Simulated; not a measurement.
**One crystal, many levels of theory: WS2/WSe2 (heterobilayer)**

Wanted: a ladder of band gaps for WS2/WSe2 (heterobilayer), from density functionals to G0W0.

Method: density functionals, hybrids and G0W0, plane waves, PAW.

Most raw output is cut from this account.

In doubt: masses and optical values from hybrid runs of this build are listed as unsure (step 6), which bears on the screening that GW takes from such a start.

### Step 1. The starting structure

The cell holds 6 atoms: 2 W, 2 S and 2 Se. Cell: a = 3.217 Å, b = 3.217 Å, c = 42.200 Å, α = 90.0°, β = 90.0°, γ = 120.0°. Regions: layer 1 (WS2), 3 atoms (1 W and 2 S); layer 2 (WSe2), 3 atoms (1 W and 2 Se). Vacuum lies along c.

Coordinates:

```cif
data_structure
_symmetry_space_group_name_H-M 'P 1'
_symmetry_Int_Tables_number 1
_cell_length_a 3.2170
_cell_length_b 3.2170
_cell_length_c 42.2000
_cell_angle_alpha 90.000
_cell_angle_beta 90.000
_cell_angle_gamma 120.000
_cell_volume 378.22
loop_
_atom_site_label
_atom_site_type_symbol
_atom_site_fract_x
_atom_site_fract_y
_atom_site_fract_z
_atom_site_occupancy
W1 W 0.33333 0.66667 0.42420 1
S2 S 0.66667 0.33333 0.46102 1
S3 S 0.66667 0.33333 0.38734 1
W4 W 0.66667 0.33333 0.57214 1
Se5 Se 0.33333 0.66667 0.61266 1
Se6 Se 0.33333 0.66667 0.53163 1
```

The structure was relaxed with PBE-D3(BJ). At the settings of the band run the largest force is still 0.13 eV/Å. The runs that relaxed it are not among those shown. Spin-orbit coupling is left out unless a step names it. The default PAW set here is soft_1. Its files were made with PBE. The Coulomb interaction is cut off across the vacuum.

### Step 2. PBE on the 9×9×1 mesh

Levels along a band path and on the mesh show where this functional puts the band edges.

This step: DFT, PBE, plane waves, PAW.

input.yaml

```yaml
crystal:
  lattice:
    - [3.2170112276, 0.0, 0.0]
    - [-1.6085056138, 2.7860134473, 0.0]
    - [0.0, 0.0, 42.2]
  atoms:
    - { symbol: W, position: [0.3333333333, 0.6666666667, 0.4241978295] }
    - { symbol: S, position: [0.6666666667, 0.3333333333, 0.4610241516] }
    - { symbol: S, position: [0.6666666667, 0.3333333333, 0.3873417109] }
    - { symbol: W, position: [0.6666666667, 0.3333333333, 0.5721357674] }
    - { symbol: Se, position: [0.3333333333, 0.6666666667, 0.6126582891] }
    - { symbol: Se, position: [0.3333333333, 0.6666666667, 0.5316346086] }
  periodic: [true, true, false]
kpoints:
  mp_grid: { grid: [9, 9, 1] }
  band_path:
    path:
      - [0, 0, 0]
      - [0.5, 0, 0]
      - [0.3333333333333, 0.3333333333333, 0]
      - [0, 0, 0]
    npoints: 10
hamiltonian:
  xc: pbe
  pseudopotentials: { kind: paw, paw: { folder: "./paw" } }
scf:
  occupations: { method: fermi_dirac, width: 0.02 }
  n_extra_bands: 6
output:
  eigenvalues: true
  forces: true
  stress: true
  write_density: true
  write_potential: true
  elf: true
  volumetric_format: npy
```

Started as:

```sh
dft run input.yaml --threads 3 --pin off --max-ram 92160MiB --backend cuda --events-out ev --progress --plain --runs-dir out --devices 1 --max-vram 13GiB
```

The job ended after 16 s (1 × NVIDIA H100 80GB HBM3 (shared by 6 runs) with 3 threads of AMD EPYC 7R13 (Zen 3), shared host; peak memory 1.1 GiB).

This step gave:

```yaml
filled_bands: 36
gap: 0.9786 eV
valence_top_at: K
conduction_bottom_at: K
least_direct_gap: 0.9786 eV
cell_height: 42.2 Å
thickness_between_outer_atoms: 9.508 Å
ionisation_potential_top_face: 4.991 eV
electron_affinity_top_face: 4.012 eV
```

Over mesh and path the gap is 0.979 eV, direct, at k = (0.333, 0.333, 0.000). The program's warnings for this run: xc potential rough in thin density.

### Step 3. PBE+SOC on the 9×9×1 mesh

This run has two-component orbitals with spin-orbit coupling.

This step: DFT, PBE with spin-orbit coupling, plane waves, PAW.

input.yaml, as its differences from that of step 2:

```diff
@@ -16,14 +16,13 @@
   band_path:
-    path:
-      - [0, 0, 0]
-      - [0.5, 0, 0]
-      - [0.3333333333333, 0.3333333333333, 0]
-      - [0, 0, 0]
-    npoints: 10
+    path: [[0.0, 0.0, 0.0], [0.5, 0.0, 0.0], [0.3333333333, 0.3333333333, 0.0]]
+    npoints: 1
 hamiltonian:
   xc: pbe
-  pseudopotentials: { kind: paw, paw: { folder: "./paw" } }
+  pseudopotentials: { kind: paw_fr, paw: { folder: "./paw" } }
 scf:
   occupations: { method: fermi_dirac, width: 0.02 }
-  n_extra_bands: 6
+  n_extra_bands: 12
+magnetization:
+  noncollinear: true
+  spin_orbit: true
 output:
@@ -32,5 +31 @@
   stress: true
-  write_density: true
-  write_potential: true
-  elf: true
-  volumetric_format: npy
```

Run time: 22 s. Hardware: 1 × NVIDIA H100 80GB HBM3 (shared by 6 runs) with 3 threads; peak memory 1.2 GiB.

Numbers from this step:

| Quantity | Value |
| --- | --- |
| gap | 0.7357 eV |
| valence top at | K |
| conduction bottom at | K |
| least direct gap | 0.7357 eV |
| cell height | 42.2 Å |
| thickness between outer atoms | 9.508 Å |
| ionisation potential (top face) | 4.770 eV |
| electron affinity (top face) | 4.034 eV |

Over mesh and listed points the gap is 0.736 eV, direct, at k = (0.333, 0.333, 0.000). PBE+SOC against PBE: 0.736 − 0.979 = −0.243 eV, with the same mesh, set of files (read in its fully relativistic form for the spin-orbit run) and cutoff, and both edges at the same k points. The spin-orbit run sees mesh and listed points alone, so its gap is an upper bound: the coupling can move an edge off these points, the more so as this crystal has no centre of inversion, and the change over the zone, its sign included where it is small, is not known.

### Step 4. HSE06 on the 9×9×1 mesh

HSE06 mixes in a quarter of exact exchange at short range.

This step: DFT, HSE06, plane waves, PAW.

input.yaml, as its differences from that of step 3:

```diff
@@ -19,13 +19,8 @@
 hamiltonian:
-  xc: pbe
-  pseudopotentials: { kind: paw_fr, paw: { folder: "./paw" } }
+  xc: hse06
+  pseudopotentials: { kind: paw, paw: { folder: "./paw" } }
 scf:
-  occupations: { method: fermi_dirac, width: 0.02 }
-  n_extra_bands: 12
-magnetization:
-  noncollinear: true
-  spin_orbit: true
+  occupations: { method: fixed }
+  n_extra_bands: 6
 output:
   eigenvalues: true
-  forces: true
-  stress: true
```

It took 87 s on 1 × NVIDIA H100 80GB HBM3 (shared by 6 runs) with 3 threads; peak memory 2 GiB.

Numbers from this step:

```
gap                             : 1.386 eV
valence top at                  : K
conduction bottom at            : K
least direct gap                : 1.386 eV
ionisation potential (top face) : 5.381 eV
electron affinity (top face)    : 3.995 eV
exact-exchange fraction         : 0.25
```

Over mesh and listed points the gap is 1.386 eV, direct, at k = (0.333, 0.333, 0.000). HSE06 against PBE: 1.386 − 0.979 = +0.407 eV, with the same mesh, files and cutoff, and both edges at the same k points. The program's warnings for this run: metallic iterate.

### Step 5. G0W0@PBE, 9×9×1 mesh, 733 empty bands, screening to 90 eV

G0W0 replaces the xc potential by a self-energy built once from the orbitals of the start. Levels are corrected in the window of bands that the input names, at points of the mesh.

This step: G0W0 on PBE, plane waves, PAW.

input.yaml, as its differences from that of step 4:

```diff
@@ -15,7 +15,4 @@
   mp_grid: { grid: [9, 9, 1] }
-  band_path:
-    path: [[0.0, 0.0, 0.0], [0.5, 0.0, 0.0], [0.3333333333, 0.3333333333, 0.0]]
-    npoints: 1
 hamiltonian:
-  xc: hse06
+  xc: pbe
   pseudopotentials: { kind: paw, paw: { folder: "./paw" } }
@@ -23,4 +20,8 @@
   occupations: { method: fixed }
-  n_extra_bands: 6
-output:
-  eigenvalues: true
+  convergence: { dr2_threshold: 1.0e-10 }
+gw:
+  n_empty_bands: 733
+  ecut_chi: 90.0
+  qp_bands: [v2, c2]
+  qp_kpoints: band_edges
+  screening: { model: contour_deformation }
```

It took 2.3 min on 1 × NVIDIA H100 80GB HBM3 (shared by 6 runs) with 3 threads; peak memory 3.8 GiB.

Numbers from this step:

* bands summed: 769
* plane waves in the screening matrix: 791
* G0W0 gap over the corrected points: 1.645 eV
* k of the valence top: 0.3333, 0.3333, 0
* k of the conduction bottom: 0.3333, 0.3333, 0
* starting gap on the mesh: 0.9788 eV
* Z at the valence top: 0.7455
* Z at the conduction bottom: 0.7423
* least direct G0W0 gap over the corrected points: 1.645 eV

Over 9 of 12 irreducible mesh points the G0W0 gap is 1.645 eV, direct, at k = (0.333, 0.333, 0.000). The PBE gap of this run on the mesh is 0.979 eV. The two states that bound the G0W0 gap lie that far apart at the start, so the correction of the gap is 1.645 − 0.979 = +0.666 eV.

### Step 6. G0W0@HSE06, 9×9×1 mesh, 340 empty bands, screening to 54 eV

This step: G0W0 on HSE06, plane waves, PAW.

input.yaml, as its differences from that of step 5:

```diff
@@ -16,3 +16,3 @@
 hamiltonian:
-  xc: pbe
+  xc: hse06
   pseudopotentials: { kind: paw, paw: { folder: "./paw" } }
@@ -20,6 +20,5 @@
   occupations: { method: fixed }
-  convergence: { dr2_threshold: 1.0e-10 }
 gw:
-  n_empty_bands: 733
-  ecut_chi: 90.0
+  n_empty_bands: 340
+  ecut_chi: 54
   qp_bands: [v2, c2]
```

It took 3 min on 1 × NVIDIA H100 80GB HBM3 (shared by 6 runs) with 3 threads; peak memory 3.2 GiB.

Numbers from this step:

| Quantity | Value |
| --- | --- |
| bands summed | 376 |
| plane waves in the screening matrix | 297 |
| G0W0 gap over the corrected points | 1.791 eV |
| k of the valence top | 0.3333, 0.3333, 0 |
| k of the conduction bottom | 0.3333, 0.3333, 0 |
| starting gap on the mesh | 1.386 eV |
| Z at the valence top | 0.7762 |
| Z at the conduction bottom | 0.7748 |
| least direct G0W0 gap over the corrected points | 1.791 eV |

Over 7 of 12 irreducible mesh points the G0W0 gap is 1.791 eV, direct, at k = (0.333, 0.333, 0.000). The HSE06 gap of this run on the mesh is 1.386 eV. The two states that bound the G0W0 gap lie that far apart at the start, so the correction of the gap is 1.791 − 1.386 = +0.405 eV. G0W0@HSE06 against G0W0@PBE with 769 bands: 1.791 − 1.645 = +0.146 eV. The runs also differ in empty bands (733 and 340) and screening cutoff (eV) (90.0 and 54), so how much of this comes from the start alone is not known. The program's warnings for this run: metallic iterate.

### Step 7. The ladder

Each gap is the least one over the points named; times are wall times on shared hosts, not benchmarks. A G0W0 time includes the run's own self-consistent start. Runs with listed points see these and the mesh alone, so an edge that moves elsewhere is missed. Rows marked * are further runs, not shown as steps, whose inputs differ from the G0W0 step on the same start in the columns given; solver thresholds can differ too.

| level | mesh | files, cutoff | bands summed, screening | points | gap (eV) | valence top | conduction bottom | least direct gap (eV) | time |
| --- | --- | --- | --- | --- | --- | --- | --- | --- | --- |
| PBE | 9×9×1 | soft_1 PAW, 420 eV | - | mesh and path | 0.979 | (0.333, 0.333, 0.000) | (0.333, 0.333, 0.000) | 0.979 | 16 s |
| PBE+SOC | 9×9×1 | soft_1 PAW, 420 eV | - | mesh and listed points | 0.736 | (0.333, 0.333, 0.000) | (0.333, 0.333, 0.000) | 0.736 | 22 s |
| HSE06 | 9×9×1 | soft_1 PAW, 420 eV | - | mesh and listed points | 1.386 | (0.333, 0.333, 0.000) | (0.333, 0.333, 0.000) | 1.386 | 87 s |
| G0W0@PBE* | 9×9×1 | soft_1 PAW, 420 eV | 339, 50 eV | 9 of 12 irreducible mesh points | 1.661 | (0.333, 0.333, 0.000) | (0.333, 0.333, 0.000) | 1.661 | 68 s |
| G0W0@PBE | 9×9×1 | soft_1 PAW, 420 eV | 769, 90 eV | 9 of 12 irreducible mesh points | 1.645 | (0.333, 0.333, 0.000) | (0.333, 0.333, 0.000) | 1.645 | 2.3 min |
| G0W0@HSE06 | 9×9×1 | soft_1 PAW, 420 eV | 376, 54 eV | 7 of 12 irreducible mesh points | 1.791 | (0.333, 0.333, 0.000) | (0.333, 0.333, 0.000) | 1.791 | 3 min |

### Step 8. Summary of results

| Property | Result |
| --- | --- |
| PBE, over mesh and path | 0.979 eV |
| PBE+SOC, over mesh and listed points | 0.736 eV |
| HSE06, over mesh and listed points | 1.386 eV |
| G0W0@PBE (769 bands, 9×9×1), over 9 of 12 irreducible mesh points | 1.645 eV |
| G0W0@HSE06, over 7 of 12 irreducible mesh points | 1.791 eV |
| known limits | finite bands, screening cutoff and k mesh; no spin-orbit coupling in G0W0 |

In words: The rows run from 0.736 eV (PBE+SOC) to 1.791 eV (G0W0@HSE06). They differ in bands and screening cutoff of G0W0 and the points over which the gap was sought as well as in level, so only pairs that share these are like for like. PBE+SOC against PBE: 0.736 − 0.979 = −0.243 eV, with the same mesh, set of files (read in its fully relativistic form for the spin-orbit run) and cutoff, and both edges at the same k points. The spin-orbit run sees mesh and listed points alone, so its gap is an upper bound: the coupling can move an edge off these points, the more so as this crystal has no centre of inversion, and the change over the zone, its sign included where it is small, is not known. HSE06 against PBE: 1.386 − 0.979 = +0.407 eV, with the same mesh, files and cutoff, and both edges at the same k points. G0W0@PBE (769 bands, 9×9×1) moves the gap of its own start on the mesh by 1.645 − 0.979 = +0.666 eV, between the same two levels. Both edges that PBE shows over mesh and path lie at k points where levels were corrected. Levels at other points were not corrected, so a lower G0W0 gap elsewhere in the zone is not ruled out. G0W0@HSE06 moves the gap of its own start on the mesh by 1.791 − 1.386 = +0.405 eV, between the same two levels. Both edges that HSE06 shows over mesh and listed points lie at k points where levels were corrected. Levels at other points were not corrected, so a lower G0W0 gap elsewhere in the zone is not ruled out. What spin-orbit coupling does to the G0W0 levels was not computed, so no sum with the G0W0 gap is formed. For G0W0@PBE: from 339 bands and 50 eV to 769 bands and 90 eV the gap moves by 1.645 − 1.661 = −0.016 eV; bands and screening cutoff rise together, so their parts are not told apart. Two runs can't test a law of convergence, so the limit is not known. The other G0W0 rows are shown at one basis each (376 bands), so their distance from the limit is not known here. For G0W0@HSE06: the program's warnings for this run: metallic iterate. The G0W0 runs are scalar-relativistic. No pair of G0W0 runs that differ in the mesh alone is shown (9×9×1 is a supercell whose nearest images lie 29 Å apart), so the error from the mesh is not known here. G0W0 is shown with one set of atomic data (soft_1 PAW), so the error from the files is not known here.

[Paths, hosts, dates, memory and timing lines, banners, echoed tables and standing remarks are left out of the program output.]

[Logs are printed without paths, hosts, clocks, repeated set-up lines and the standing remarks that a program may print on its own settings, such as how far it seeks lower states.]

[Runs of the session that timed out or met a known fault of the program may be left out.]

[Cells called generated may have been cut or substituted from an entry of the Crystallography Open Database or the Materials Project.]

[Hosts, paths, dates, database ids (printed as entryN), source tags and the programs' standing remarks are cut or masked in the printed files.]
